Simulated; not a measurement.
# 1T-IrSeTe bilayer, AA: dipole of the cell against applied field, fitted and tested on a withheld row

System: 1T-IrSeTe bilayer, AA, 2 Te, 2 Ir and 2 Se in the cell. Cell as run: a = 3.767, b = 3.767, c = 25.717 Å, angles 90.0, 90.0, 120.0°, 6 atoms. From the study “1T-IrSeTe bilayer (AA) in a perpendicular field”.

Method: plane-wave DFT, LDA, built-in PAW; response to a field along the normal, atoms held. The program's warnings: xc potential rough in thin density. There is no gap over 0.03 eV, with or without the field. The first relaxation ran with spin and lost its moment, and the later runs have none; other magnetic states were not tried. Spin-orbit coupling is left out, which matters for the bands of elements this heavy.

Results; the value marked ? is withheld:

| applied field (V/Å) | dipole of the cell (e·Å) |
| --- | --- |
| -0.25 | -0.1835 |
| -0.03 | -0.0304 |
| 0 | -0.0095 |
| 0.03 | 0.0114 |
| 0.15 | ? |
| 0.25 | 0.1646 |

**Question.** What dipole of the cell should the row at applied field = 0.15 V/Å hold? Fit a suitable law to the other rows.

**Law.** In a weak field the induced dipole is proportional to the field, so the points should lie on a straight line whose intercept is the permanent dipole. In symbols, p = c0 + c1 F, with dipole of the cell in e·Å.

**Fit.** Least squares on 5 rows: the means are 0 for F and -0.00948 for the value; the sums about the means are Sxx = 0.1268 and Sxy = 0.088279. So c1 = Sxy/Sxx = 0.696207 and c0 = -0.00948 − c1 × 0 = -0.00948.

| applied field (V/Å) | computed | fit | computed − fit |
| --- | --- | --- | --- |
| -0.25 | -0.1835 | -0.18353 | 0.00003 |
| -0.03 | -0.0304 | -0.03037 | -0.00003 |
| 0 | -0.0095 | -0.00948 | -0.00002 |
| 0.03 | 0.0114 | 0.01141 | -0.00001 |
| 0.25 | 0.1646 | 0.16457 | 0.00003 |

The slope, 0.696 e Å²/V, is the response of the cell; times 14.40 eV Å it is a polarisability volume α of 10 Å³. Over the cell's area of 12.29 Å², 4πα/A = 10.3 Å, which in a slab model is d (1 − 1/ε).

**Prediction.** At applied field = 0.15 V/Å the law predicts 0.09495 e·Å. The computed value is 0.0949 e·Å, within one unit of its last digit of the prediction. The row lies between fitted rows, so this is an interpolation. The miss is of the size of the rounding of the printed values.

Measured cost of this study's runs, whether or not they are used above (LDA, TeIrSe, 6 atoms, k-mesh 18×18×1, cutoff 420 eV), all on 4 threads of Intel Xeon Platinum 8375C at 2.90GHz (Ice Lake), shared host:

| run | runs | wall time |
| --- | --- | --- |
| SCF, bands and DOS | 2 | 35 to 38 s each |
| SCF and bands | 4 | 23 to 25 s each |

[Hosts, paths, dates, database ids (printed as entryN), source tags and the programs' standing remarks are cut or masked in the printed files.]

[Maps of the electrostatic potential energy from the program leave out the sawtooth potential of an applied field or a dipole correction, so their vacuum need not be flat; planar profiles and work functions include it.]
